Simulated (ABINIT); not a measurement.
# GaI3 (Pm-3m): phonons by linear response, part 2 of 4

How does GaI3 (Pm-3m) vibrate, and is this structure a minimum?

ABINIT 10.8.3; DFT LDA, scalar-relativistic, plane waves, HGH norm-conserving pseudopotentials.

So far. Step 4 (Relaxation): The volume changes by +0.3 % in this run and stands +2.3 % from the first cell. The relaxed cell has a = 5.513 Å (conventional setting).

The structure was built from a prototype and need not be the compound's stable phase.

### Step 6. Zone-centre response

At q = 0 one unit cell holds all displacements. The response is solved for single atoms along the cell's directions, and symmetry skips those that follow from others. The crystal is treated as a metal, which screens a static field, so no field response is asked.

dfpt_gamma.abi

```

# common to the responses
getwfk_filepath "gso_WFK"
kptopt 2
nqpt 1
qpt 0.0 0.0 0.0
asr 0
chneut 0

# displacements
rfphon 1
rfatpol 1 4
rfdir 1 1 1
tolvrs 1.0d-10
prtwf 0

# basis, mesh and filling
ecut 20.0
ixc 7
ngkpt 6 6 6
nshiftk 1
shiftk 0.0 0.0 0.0
istwfk *1
occopt 7
tsmear 0.01
nband 19
nstep 100
diemac 1000000.0
prtebands 0
prtgsr 0
useylm 1

# cell and atoms
acell 3*1.0 Angstrom
rprim 
    5.512842623 0.0 0.0
    0.0 5.512842623 0.0
    0.0 0.0 5.512842623
ntypat 2
znucl 31 53
natom 4
typat 1 2 2 2
xred 
    0.0 0.0 0.0
    0.5 0.0 0.0
    0.0 0.5 0.0
    0.0 0.0 0.5
pp_dirpath "./pseudo"
pseudos "Ga.hgh, I.hgh"
```

Run with:

```bash
OMP_NUM_THREADS=1 mpirun -n 4 abinit dfpt_gamma.abi > dfpt_gamma.log
```

Numbers of over 12 decimals in the logs are rounded to 6 here.

dfpt_gamma.abo, the main output file:

```text
[banners, grids, parts of the stress and lines that vanish by symmetry left out]
- input  file    -> dfpt_gamma.abi
- output file    -> dfpt_gamma.abo
- root for input  files -> dfpt_gammai
- root for output files -> dfpt_gammao

 Symmetries : space group Pm -3 m (#221); Bravais cP (primitive cubic)
================================================================================
 Values of the parameters that define the memory need of the present run (RF).
     intxc =       0      iscf =       7    lmnmax =      14     lnmax =       6
     mgfft =      45  mpssoang =       3    mqgrid =    3001     natom =       4
  nloc_mem =       1    nspden =       1   nspinor =       1    nsppol =       1
      nsym =      48    n1xccc =       0    ntypat =       2    occopt =       7
   xclevel =       1
-    mband =          19        mffmem =           1         mkmem =          28
-   mkqmem =          28        mk1mem =          28           mpw =        4853
      nfft =       91125          nkpt =         112
- my_mband =          19
================================================================================
================================================================================

--------------------------------------------------------------------------------
------------- Echo of variables that govern the present computation ------------
--------------------------------------------------------------------------------
-
- outvars: echo of selected default values
-   iomode0 =  0 , fftalg0 =312 , wfoptalg0 =  0
-
- outvars: echo of global parameters not present in the input file
-  max_nthreads =    1
-
 -outvars: echo values of preprocessed input variables
 [... echo left out ...]
================================================================================

 chkinp: Checking input parameters for consistency.

[...]
== DATASET  1 ==================================================================
-   mpi_nproc: 4, omp_nthreads: 1 (-1 if OMP is not activated)

--- !DatasetInfo
iteration_state: {dtset: 1, }
dimensions: {natom: 4, nkpt: 112, mband: 19, nsppol: 1, nspinor: 1, nspden: 1, mpw: 4853, }
cutoff_energies: {ecut:  20.0, pawecutdg:  -1.0, }
electrons: {nelect:   2.40000000E+01, charge:   0.00000000E+00, occopt:   7.00000000E+00, tsmear:   1.00000000E-02, }
meta: {optdriver: 1, rfphon: 1, }
...

 mkfilename: getwfk from: gso_WFK

 Exchange-correlation functional for the present dataset will be:
  LDA: Perdew-Wang 92 LSD fit to Ceperley-Alder data - ixc=7
 Citation for XC functional:
  J.P.Perdew and Y.Wang, PRB 45, 13244 (1992)

 Real(R)+Recip(G) space primitive vectors, cartesian coordinates (Bohr,Bohr^-1):
 R(1)= 10.4177627  0.0000000  0.0000000  G(1)=  0.0959899  0.0000000  0.0000000
 R(2)=  0.0000000 10.4177627  0.0000000  G(2)=  0.0000000  0.0959899  0.0000000
 R(3)=  0.0000000  0.0000000 10.4177627  G(3)=  0.0000000  0.0000000  0.0959899
 Unit cell volume ucvol=  1.1306375E+03 bohr^3
 Angles (23,13,12)=  9.00000000E+01  9.00000000E+01  9.00000000E+01 degrees
 setup1 : take into account q-point for computing boxcut.

 getcut: wavevector=  0.0000  0.0000  0.0000  ngfft=  45  45  45
         ecut(hartree)=     20.000   => boxcut(ratio)=   2.09796

--- Pseudopotential description ------------------------------------------------
- pspini: atom type   1  psp file is ./pseudo/Ga.hgh

- pspini: atom type   2  psp file is ./pseudo/I.hgh

   4.05476317E+03                                ecore*ucvol(ha*bohr**3)
--------------------------------------------------------------------------------

 ==>  initialize data related to q vector <==

 The list of irreducible perturbations for this q vector is:
    1)    idir= 1    ipert=   1
    2)    idir= 1    ipert=   2
    3)    idir= 2    ipert=   2

[...]
The perturbation idir=   2  ipert=   1 is
 symmetric of a previously calculated perturbation.
 So, its SCF calculation is not needed.

 The perturbation idir=   3  ipert=   1 is
 symmetric of a previously calculated perturbation.
 So, its SCF calculation is not needed.

 The perturbation idir=   3  ipert=   2 is
 symmetric of a previously calculated perturbation.
 So, its SCF calculation is not needed.

 The perturbation idir=   1  ipert=   3 is
 symmetric of a previously calculated perturbation.
 So, its SCF calculation is not needed.

[...]
The perturbation idir=   2  ipert=   4 is
 symmetric of a previously calculated perturbation.
 So, its SCF calculation is not needed.

 The perturbation idir=   3  ipert=   4 is
 symmetric of a previously calculated perturbation.
 So, its SCF calculation is not needed.

--------------------------------------------------------------------------------
 Perturbation wavevector (in red.coord.)   0.000000  0.000000  0.000000
 Perturbation : displacement of atom   1   along direction   1
 Found     8 symmetries that leave the perturbation invariant.

[...]
dfpt_looppert : total number of electrons, from k and k+q
  fully or partially occupied states are    2.400000E+01 and    2.400000E+01.
 Initialisation of the first-order wave-functions :
  ireadwf=   0

--- !BeginCycle
iteration_state: {dtset: 1, }
solver: {iscf: 7, nstep: 100, nline: 4, wfoptalg: 0, }
tolerances: {tolvrs: 1.00E-10, }
...

     iter   2DEtotal(Ha)        deltaE(Ha) residm    vres2
-ETOT  1   59.963188349463     -2.672E+01 4.618E+00 1.791E+05
 ETOT  2 -0.100387     -6.006E+01 1.614E-01 1.607E+03
 ETOT  3 -0.540351     -4.400E-01 3.868E-02 6.675E+02
 ETOT  4 -0.667744     -1.274E-01 7.270E-03 4.754E+01
 ETOT  5 -0.674312     -6.568E-03 2.523E-03 1.526E+00
[...]
At SCF step   12       vres2   =  1.20E-11 < tolvrs=  1.00E-10 =>converged.
[...]
Mean square residual over all n,k,spin=   19.916E-12; max=  55.429E-10

 Thirteen components of 2nd-order total energy (hartree) are
 1,2,3: 0th-order hamiltonian combined with 1st-order wavefunctions
     kin0=   8.18364825E+01 eigvalue=   9.00368624E+00  local=  -4.26542093E+01
 4,5,6: 1st-order hamiltonian combined with 1st and 0th-order wfs
 loc psp =  -4.43287971E+01  Hartree=   2.14037554E+01     xc=  -8.07558565E+00
 note that "loc psp" includes a xc core correction that could be resolved
 7,8,9: eventually, occupation + non-local contributions
    edocc=   8.59481221E+00     enl0=   1.72461619E+01   enl1=  -1.30381410E+02
 1-9 gives the relaxation energy (to be shifted if some occ is /=2.0)
   erelax=  -8.73551036E+01
 10,11,12 Non-relaxation  contributions : frozen-wavefunctions and Ewald
 fr.local=  -7.28476608E+00 fr.nonlo=   6.86342799E+01  Ewald=   2.53311378E+01
 13,14 Frozen wf xc core corrections (1) and (2)
 frxc 1  =   0.00000000E+00  frxc 2 =   0.00000000E+00
 Resulting in :
 2DEtotal=   -0.6744520078E+00 Ha. Also 2DEtotal=   -0.183527740898E+02 eV
    (2DErelax=   -8.7355103596E+01 Ha. 2DEnonrelax=    8.6680651588E+01 Ha)
    (  non-var. 2DEtotal :   -6.7445188197E-01 Ha)

[...]
Perturbation wavevector (in red.coord.)   0.000000  0.000000  0.000000
 Perturbation : displacement of atom   2   along direction   1
 Found     8 symmetries that leave the perturbation invariant.

[...]
dfpt_looppert : total number of electrons, from k and k+q
  fully or partially occupied states are    2.400000E+01 and    2.400000E+01.
 Initialisation of the first-order wave-functions :
  ireadwf=   0

--- !BeginCycle
iteration_state: {dtset: 1, }
solver: {iscf: 7, nstep: 100, nline: 4, wfoptalg: 0, }
tolerances: {tolvrs: 1.00E-10, }
...

     iter   2DEtotal(Ha)        deltaE(Ha) residm    vres2
-ETOT  1   485.52429122080     -1.431E+02 3.715E+00 1.369E+06
[...]
At SCF step   12       vres2   =  6.17E-11 < tolvrs=  1.00E-10 =>converged.
[...]
Mean square residual over all n,k,spin=   22.504E-11; max=  63.332E-09

 Thirteen components of 2nd-order total energy (hartree) are
 1,2,3: 0th-order hamiltonian combined with 1st-order wavefunctions
     kin0=   4.55498728E+02 eigvalue=   5.25664150E+01  local=  -7.60115004E+01
 4,5,6: 1st-order hamiltonian combined with 1st and 0th-order wfs
 loc psp =  -9.66055487E+02  Hartree=   1.71639193E+02     xc=  -5.57851895E+01
 note that "loc psp" includes a xc core correction that could be resolved
 7,8,9: eventually, occupation + non-local contributions
    edocc=   3.92575366E+01     enl0=   3.82536103E+01   enl1=  -2.84782100E+02
 1-9 gives the relaxation energy (to be shifted if some occ is /=2.0)
   erelax=  -6.25418794E+02
 10,11,12 Non-relaxation  contributions : frozen-wavefunctions and Ewald
 fr.local=   3.38624134E+02 fr.nonlo=   1.40744081E+02  Ewald=   1.49255437E+02
 13,14 Frozen wf xc core corrections (1) and (2)
 frxc 1  =   0.00000000E+00  frxc 2 =   0.00000000E+00
 Resulting in :
 2DEtotal=    0.3204857481E+01 Ha. Also 2DEtotal=    0.872086147856E+02 eV
    (2DErelax=   -6.2541879365E+02 Ha. 2DEnonrelax=    6.2862365113E+02 Ha)
    (  non-var. 2DEtotal :    3.2048576785E+00 Ha)

[...]
Perturbation wavevector (in red.coord.)   0.000000  0.000000  0.000000
 Perturbation : displacement of atom   2   along direction   2
 Found     4 symmetries that leave the perturbation invariant.

--------------------------------------------------------------------------------

--------------------------------------------------------------------------------

 dfpt_looppert : total number of electrons, from k and k+q
  fully or partially occupied states are    2.400000E+01 and    2.400000E+01.
 Initialisation of the first-order wave-functions :
  ireadwf=   0

--- !BeginCycle
iteration_state: {dtset: 1, }
solver: {iscf: 7, nstep: 100, nline: 4, wfoptalg: 0, }
tolerances: {tolvrs: 1.00E-10, }
...

     iter   2DEtotal(Ha)        deltaE(Ha) residm    vres2
-ETOT  1   283.89352511213     -3.519E+02 6.393E+00 8.580E+05
[...]
ETOT 11 -9.46267992810590E-02 -6.783E-10 9.998E-08 3.280E-09
 ETOT 12 -9.46267993339234E-02 -5.286E-11 1.685E-08 1.845E-11

 At SCF step   12       vres2   =  1.84E-11 < tolvrs=  1.00E-10 =>converged.
[...]
Mean square residual over all n,k,spin=   71.193E-12; max=  16.855E-09

 Thirteen components of 2nd-order total energy (hartree) are
 1,2,3: 0th-order hamiltonian combined with 1st-order wavefunctions
     kin0=   4.98418029E+02 eigvalue=   5.66049865E+01  local=  -8.61932599E+01
 4,5,6: 1st-order hamiltonian combined with 1st and 0th-order wfs
 loc psp =  -9.72486282E+02  Hartree=   1.58883781E+02     xc=  -5.81476236E+01
 note that "loc psp" includes a xc core correction that could be resolved
 7,8,9: eventually, occupation + non-local contributions
    edocc=   2.49628253E+01     enl0=   4.13634727E+01   enl1=  -2.99298140E+02
 1-9 gives the relaxation energy (to be shifted if some occ is /=2.0)
   erelax=  -6.35892211E+02
 10,11,12 Non-relaxation  contributions : frozen-wavefunctions and Ewald
 fr.local=   4.88515872E+02 fr.nonlo=   1.50137873E+02  Ewald=  -2.85616142E+00
 13,14 Frozen wf xc core corrections (1) and (2)
 frxc 1  =   0.00000000E+00  frxc 2 =   0.00000000E+00
 Resulting in :
 2DEtotal=   -0.9462679933E-01 Ha. Also 2DEtotal=   -0.257492638590E+01 eV
    (2DErelax=   -6.3589221105E+02 Ha. 2DEnonrelax=    6.3579758425E+02 Ha)
    (  non-var. 2DEtotal :   -9.4626800601E-02 Ha)

[...]
---- first-order wavefunction calculations are completed ----

 ==> Compute Derivative Database <==

 [... matrices left out ...]
  Phonon wavevector (reduced coordinates) :  0.00000  0.00000  0.00000
 Phonon energies in Hartree :
  -3.261862E-04 -3.261862E-04 -3.261862E-04 -8.078147E-05 -8.078147E-05
  -8.078147E-05 -7.218067E-06 -7.218066E-06 -7.218066E-06  4.291766E-04
   4.291766E-04  4.291766E-04
 Phonon frequencies in cm-1    :
- -7.158959E+01 -7.158959E+01 -7.158959E+01 -1.772948E+01 -1.772948E+01
- -1.772948E+01 -1.584182E+00 -1.584182E+00 -1.584182E+00  9.419337E+01
-  9.419337E+01  9.419337E+01

== END DATASET(S) ==============================================================
================================================================================

 -outvars: echo values of variables after computation
            acell      1.8897261259E+00  1.8897261259E+00  1.8897261259E+00 Bohr
           etotal     -9.4626799334E-02
            fcart      0.0000000000E+00  0.0000000000E+00  0.0000000000E+00
           strten      0.0000000000E+00  0.0000000000E+00  0.0000000000E+00
================================================================================
```

The job ended after 2.2 min (4 MPI ranks of Arm Neoverse V2, shared host).

This step gave:

```
largest acoustic frequency at the zone centre before the sum rule : -1.58 cm⁻¹
highest optical zone-centre mode (no LO-TO term)                  : 94.19 cm⁻¹
lowest optical zone-centre mode                                   : -71.59 cm⁻¹
```

The acoustic modes at Γ come out as far as 1.6 cm⁻¹ from zero, where they should vanish, a small numerical error. The lowest optical mode is imaginary, 72i cm⁻¹, an instability at this level and on this k mesh.

(Part 2 of 4 ends here.)

[Host names and launcher messages were left out of these logs when they were recorded.]

[Logs are printed without paths, hosts, clocks, repeated set-up lines and the standing remarks that a program may print on its own settings, such as how far it seeks lower states.]

[Hosts, paths, dates, database ids (printed as entryN), source tags and the programs' standing remarks are cut or masked in the printed files.]
